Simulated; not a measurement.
# Simulated STM of 1T-CdClI, 2 layers, AB, part 4 of 4

What would an STM show on 1T-CdClI, 2 layers, AB at several biases?

Plane-wave DFT, PBE-D4, built-in PAW (the session's first sound run).

So far, ionisation energy, upper face (eV): step 3 (band densities for the images, PBE D4) 6.53; step 4 (another functional: hamiltonian.xc = "r2scan") 6.81; step 5 (another functional: hamiltonian.xc = "rpbe") 6.47; step 6 (another functional: hamiltonian.xc = "hse06") 7.15.

### 7. Varying the input

This step: plane-wave DFT, PBE-D4, built-in PAW; Tersoff-Hamann images.

A run with a changed input: it repeats the earlier run that gave the images with kpoints.mp_grid.grid from [18, 18, 1] to [4, 4, 1]; its output block differs too.

The input, input.yaml:

```yaml
crystal:
  lattice:
    - [4.075831043, 0.0, 0.0]
    - [-2.0379155215, 3.5297732248, 0.0]
    - [0.0, 0.0, 26.4824123439]
  atoms:
    - { symbol: I, position: [0.6666666667, 0.3333333333, 0.3209677385] }
    - { symbol: Cd, position: [0.0, 0.0, 0.3889506819] }
    - { symbol: Cl, position: [0.3333333333, 0.6666666667, 0.439736251] }
    - { symbol: I, position: [0.0, 0.0, 0.5600595083] }
    - { symbol: Cd, position: [0.3333333333, 0.6666666667, 0.6278301672] }
    - { symbol: Cl, position: [0.6666666667, 0.3333333333, 0.6790322615] }
kpoints:
  mp_grid: { grid: [4, 4, 1] }
hamiltonian:
  xc: pbe
  dispersion: d4
scf:
  occupations: { method: fermi_dirac, width: 0.05 }
  convergence: { dr2_threshold: 1.0e-09 }
  n_extra_bands: 13
efield:
  axis: 3
  dipole_correction: true
  ramp_position: 0.97
  ramp_width: 0.06
output:
  band_densities: [{ e_range: [-1.5, 0] }, { e_range: [0, 1.5] }]
  write_potential: true
  write_density: true
  volumetric_format: npy
```

Launch:

```
$ dft run input.yaml --threads 4 --pin off --max-ram 6144MiB --backend cpu --events-out ev --progress --plain --runs-dir out
```

Numbers of over 12 decimals in the logs are rounded to 6 here.

What it wrote:

```text
[...]
Crystal: 6 atoms, lattice volume = 380.996 Å³
Basis set: ecut = 420 eV, 7409 PW (Γ)
Bands: 57, of which v1, the nominal top of the filled ones, is band 44 counted from 1 (43 counted from 0)
Symmetry: 6 space group operations
[...]
k-points: 4 of 16 (time reversal used)
[...]
SCF iter   1: F=—  HF=-33700.071416 eV  |F-HF|=—  |Δ(HF+E_count)|=         —  Δρ=7.72e-4  dr2=7.53e-3  ethr=1.77e-3  p=-0.074 e·Å  D=-3.54e-2 V/Å  ΔV_dip=0.94 eV  dr2_dipole=9.04e-4  V_vac-E_F(+/−)=5.75/4.81 eV  ⟨swp⟩=13.2  Hψ=1240  notcnv=0  defer=3
[...]
SCF iter  10: F=-33700.071783 eV  HF=-33700.071783 eV  |F-HF|=3.64e-11  |Δ(HF+E_count)|=   1.47e-9  Δρ=1.61e-7  dr2=1.30e-10  ethr=1.14e-12  p=-0.071 e·Å  D=-3.38e-2 V/Å  ΔV_dip=0.89 eV  dr2_dipole=3.90e-12  V_vac-E_F(+/−)=5.54/4.64 eV  ⟨swp⟩=12.5  Hψ=984  notcnv=0
SCF 1 converged in 10 iterations: F = -33700.071783 eV  dr2 = 1.30e-10
[...]
SCF converged after 10 iterations
Free energy (F): -33700.071783 eV
[...]
Internal energy: -33700.071783 eV  (E = F + TS)
E sigma→0 (E₀):  -33700.071783 eV
Fermi energy:    0.713413 eV
Dipole field:    D = -0.033762 V/Å  (p = -0.071086 e·Å, saw-weighted, corrected)
Work function:   Φ+ = 5.5378 eV   Φ− = 4.6437 eV
[...]
--- Band table (eV) ---
  k-point 0: bands = [... 40 lower, -0.6638, -0.6638, -0.2678, -0.2678, 1.6614, 2.4236, 4.0520, 4.5310, ... 9 higher]
  k-point 1: bands = [... 40 lower, -1.8883, -1.3478, -0.9879, -0.5834, 2.4574, 2.8895, 4.4616, 5.0421, ... 9 higher]
  k-point 2: bands = [... 40 lower, -1.7392, -1.2306, -1.1929, -0.8145, 1.8860, 2.4126, 4.4785, 5.0448, ... 9 higher]
  k-point 3: bands = [... 40 lower, -1.9809, -1.6407, -1.5024, -1.1488, 2.5082, 2.9671, 5.4289, 5.6183, ... 9 higher]
--- Band densities, each state counted as filled ---
  window                                       electrons  max residual (eV)  cut levels
  e_range: [-1.5, 0]                            1.250000             2.9e-6           0
  e_range: [0, 1.5]                             0.500000             5.2e-5           0
```

Run time: 5.2 s. Hardware: 4 threads of Arm Neoverse N1, shared host; peak memory 0.69 GiB.

```
                                    quantity  this run  earlier run  difference
          ionisation energy, upper face (eV)     6.519        6.535      -0.016
          electron affinity, upper face (eV)     4.590        4.593     -0.0037
               dipole along the normal (e·Å)  -0.07109     -0.07099     -1.0e-4
                      gap on the k-mesh (eV)     1.929        1.941      -0.012
              decay constant at -1.5 V (Å⁻¹)     2.088        1.390        0.70
              decay constant at +1.5 V (Å⁻¹)     1.078        1.056       0.022
corrugation at +1.5 V, setpoint from 3 Å (Å)    0.1297       0.1404      -0.011
```

What moves beyond 0.01 in its unit (for the dipole 0.5 % and 5e-5 e·Å, for corrugations under 0.1 Å a tenth of their size): decay constant at -1.5 V (+0.698 Å⁻¹), decay constant at +1.5 V (+0.0217 Å⁻¹), ionisation energy, upper face (-0.0157 eV), gap on the k-mesh (-0.0121 eV) and corrugation at +1.5 V, setpoint from 3 Å (-0.0107 Å).

The change shows in the results, which are not taken further.

### 8. The same run with other settings: crystal.symmetry = {"detect": false}

Another changed input: it repeats the earlier run that gave the images with crystal.symmetry to detect: false; its output block differs too.

input.yaml, as its differences from that of step 7:

```diff
@@ -12,4 +12,5 @@
     - { symbol: Cl, position: [0.6666666667, 0.3333333333, 0.6790322615] }
+  symmetry: { detect: false }
 kpoints:
-  mp_grid: { grid: [4, 4, 1] }
+  mp_grid: { grid: [18, 18, 1] }
 hamiltonian:
```

What it wrote:

```text
[...]
Crystal: 6 atoms, lattice volume = 380.996 Å³
Basis set: ecut = 420 eV, 7409 PW (Γ)
Bands: 57, of which v1, the nominal top of the filled ones, is band 44 counted from 1 (43 counted from 0)
Symmetry: 1 space group operations
k-points: 164 of 324 (time reversal used)
[...]
SCF iter   1: F=—  HF=-33700.110633 eV  |F-HF|=—  |Δ(HF+E_count)|=         —  Δρ=6.99e-4  dr2=5.82e-3  ethr=1.77e-3  p=-0.074 e·Å  D=-3.54e-2 V/Å  ΔV_dip=0.94 eV  dr2_dipole=6.27e-4  V_vac-E_F(+/−)=5.72/4.79 eV  ⟨swp⟩=12.0  Hψ=49816  notcnv=0  defer=330
[...]
SCF iter  10: F=-33700.112796 eV  HF=-33700.112796 eV  |F-HF|=1.31e-10  |Δ(HF+E_count)|=   2.20e-9  Δρ=1.81e-7  dr2=1.57e-10  ethr=1.14e-12  p=-0.071 e·Å  D=-3.37e-2 V/Å  ΔV_dip=0.89 eV  dr2_dipole=4.10e-12  V_vac-E_F(+/−)=5.52/4.63 eV  ⟨swp⟩=13.0  Hψ=39560  notcnv=0
SCF 1 converged in 10 iterations: F = -33700.112796 eV  dr2 = 1.57e-10
[...]
SCF converged after 10 iterations
Free energy (F): -33700.112796 eV
[...]
Internal energy: -33700.112796 eV  (E = F + TS)
E sigma→0 (E₀):  -33700.112796 eV
Fermi energy:    0.727312 eV
Dipole field:    D = -0.033714 V/Å  (p = -0.070985 e·Å, saw-weighted, corrected)
Work function:   Φ+ = 5.5249 eV   Φ− = 4.6321 eV
[...]
--- Band table (eV; the first three rows and the last of 164) ---
  k-point 0: bands = [... 40 lower, -0.6762, -0.6762, -0.2826, -0.2826, 1.6587, 2.4197, 4.0468, 4.5234, ... 9 higher]
  k-point 1: bands = [... 40 lower, -0.8187, -0.6989, -0.4189, -0.3048, 1.7552, 2.4830, 4.1801, 4.6535, ... 9 higher]
  k-point 2: bands = [... 40 lower, -1.1765, -0.7615, -0.7562, -0.3662, 1.9895, 2.6376, 4.4875, 4.9385, ... 9 higher]
  k-point 163: bands = [... 40 lower, -1.7473, -1.2413, -1.2023, -0.8273, 1.8834, 2.4082, 4.4738, 5.0387, ... 9 higher]
--- Band densities, each state counted as filled ---
  window                                       electrons  max residual (eV)  cut levels
  e_range: [-1.5, 0]                            0.913580             2.8e-6           0
  e_range: [0, 1.5]                             0.617284             5.0e-4           0
```

Run time: 3.1 min. Hardware: 4 threads; peak memory 3.4 GiB; 12 min of CPU time.

Numbers from this step:

| Item | Value |
| --- | --- |
| gap on the k-mesh | 1.941 eV |
| dipole along the normal | -0.07098 e·Å |
| decay constant at -1.5 V | 1.390 Å⁻¹ |
| decay constant at +1.5 V | 1.056 Å⁻¹ |
| step between the vacuum levels | 0.8928 eV |
| ionisation energy, upper face | 6.535 eV |
| electron affinity, upper face | 4.593 eV |
| ionisation energy, lower face | 5.642 eV |

Tip height over the top atom over a1 and a2. Constant current at the density 7.953e-07 e/Å^3, sample bias -1.5 V.

Ten even steps from '_' (2.87 Å) to '@' (3.11 Å), each cell a mean:
```
______....::::----====++++++++++++++++====----::::....______
__........::::--------==============------::::::........____
........::::::::::::::------------::::::::::::..............
::::::::::::::....................::::::::::::::::::::::::::
------::::::........................::::::::----------------
====----::::....______________....::::----========++++++====
++====--::::..______________....::----====++++**********++++
++++==--::::..____________....::--====++******########******
**++==----::..__________..::--====++****######%%%%%%######**
**++==----::..______....::--==++****####%%%%%%%%%%%%%%%%####
**++==--::::..........::--==++**####%%%%%%@@@@@@@@@@%%%%####
**++==--::::......::----==++**##%%%%@@@@@@@@@@@@@@@@%%%%####
**++==--::::....::----==++**##%%%%@@@@@@@@@@@@@@@@@@%%%%####
++====--::::::::----==++**##%%%%@@@@@@@@@@@@@@@@@@@@%%%%##**
++==--::::::::::--==++**##%%%%@@@@@@@@@@@@@@@@@@@@@@%%####**
==--::::::::::--==++**####%%%%@@@@@@@@@@@@@@@@@@@@%%%%##**++
--::::....::::--==++**##%%%%@@@@@@@@@@@@@@@@@@@@%%%%##**++==
::::......::--==++++**##%%%%%%@@@@@@@@@@@@@@%%%%####**++==--
..........::--==++****####%%%%%%@@@@@@%%%%%%%%##****++==--::
..____....::--==++++**######%%%%%%%%%%%%######**++====--::..
______....::--====++****################****++++==--::::..__
______....::----==++++******************++++====--::....____
```
Columns: a1 from 0 to 0.967; rows upwards: a2 from 0 to 0.967.

Tip height over the top atom over a1 and a2. Constant current at the density 5.869e-06 e/Å^3, sample bias +1.5 V.

Ten even steps from '0' (2.94 Å) to '9' (3.08 Å), each cell a mean:
```
011112222333344443333222111100
111111222222333322222221111111
111111111222222222111111111111
222111111111111111111112222222
222211110000000011112222233332
332211100000000011122333344433
333211000000000112233444455444
433221000000001123344555565554
443221000000012234456666766655
543221000001123345667777777665
543221100011234456778888887765
543211111122345667889999888765
443211111223456778899999988765
432211112234567789999999987765
432211122345667889999999887654
322111223445678899999998876654
221111223456678899999988766543
211112233456678888888877655432
111112234456677888887766554322
111112233455667777766655433221
001112233445556666655544322111
001112233344455555544433221110
```
Columns: a1 from 0 to 0.967; rows upwards: a2 from 0 to 0.967.

```
                                    quantity  this run  earlier run  difference
          ionisation energy, upper face (eV)     6.535        6.535      1.7e-6
          electron affinity, upper face (eV)     4.593        4.593      1.3e-6
               dipole along the normal (e·Å)  -0.07098     -0.07099      1.7e-7
                      gap on the k-mesh (eV)     1.941        1.941      3.8e-7
              decay constant at -1.5 V (Å⁻¹)     1.390        1.390     -7.5e-6
corrugation at -1.5 V, setpoint from 3 Å (Å)    0.2432       0.2432     -4.9e-7
              decay constant at +1.5 V (Å⁻¹)     1.056        1.056      4.5e-5
corrugation at +1.5 V, setpoint from 3 Å (Å)    0.1404       0.1404      3.7e-6
```

Nothing in the table moves by 0.01 in its unit (for the dipole 0.5 % and 5e-5 e·Å).

### 9. Results

- ionisation energy, upper face: 6.53 eV
- filled states, sample bias -1.5 V, setpoint the mean density at 3 Å: corrugation 0.24 Å, highest over Cl
- filled states, sample bias -1.5 V, setpoint the mean density at 4.5 Å: corrugation 0.072 Å, highest over Cl
- filled states, sample bias -2.5 V, setpoint the mean density at 3 Å: corrugation 0.68 Å, highest over Cl
- filled states, sample bias -2.5 V, setpoint the mean density at 4.5 Å: corrugation 0.31 Å, highest over Cl
- empty states, sample bias +1 V, setpoint the mean density at 3 Å: corrugation 0.13 Å, highest over Cl
- empty states, sample bias +1 V, setpoint the mean density at 4.5 Å: corrugation 0.035 Å, highest over Cl
- empty states, sample bias +1.5 V, setpoint the mean density at 3 Å: corrugation 0.14 Å, highest over Cl
- empty states, sample bias +1.5 V, setpoint the mean density at 4.5 Å: corrugation 0.050 Å, highest over Cl
- empty states, sample bias +2.5 V, setpoint the mean density at 3 Å: corrugation 0.18 Å, highest over Cl
- empty states, sample bias +2.5 V, setpoint the mean density at 4.5 Å: corrugation 0.082 Å, highest over Cl

What this shows: The bright spots lie over Cl in the filled states and over Cl in the empty states, with corrugations from 0.035 to 0.68 Å. Between 3 and 5 Å the density falls as exp(−2κz) with κ from 1.01 to 1.52 Å⁻¹, so the current drops by a factor of 7.6 to 21 per ångström. Biases count from the Fermi level of the run, which lies in the gap, so windows that don't reach a band edge give no image. The Tersoff-Hamann model takes an s-wave tip and leaves out forces between tip and sample. Spin-orbit coupling is left out, which matters for the bands of elements this heavy.

[Logs are printed without paths, hosts, clocks, repeated set-up lines and the standing remarks that a program may print on its own settings, such as how far it seeks lower states.]

[Hosts, paths, dates, database ids (printed as entryN), source tags and the programs' standing remarks are cut or masked in the printed files.]
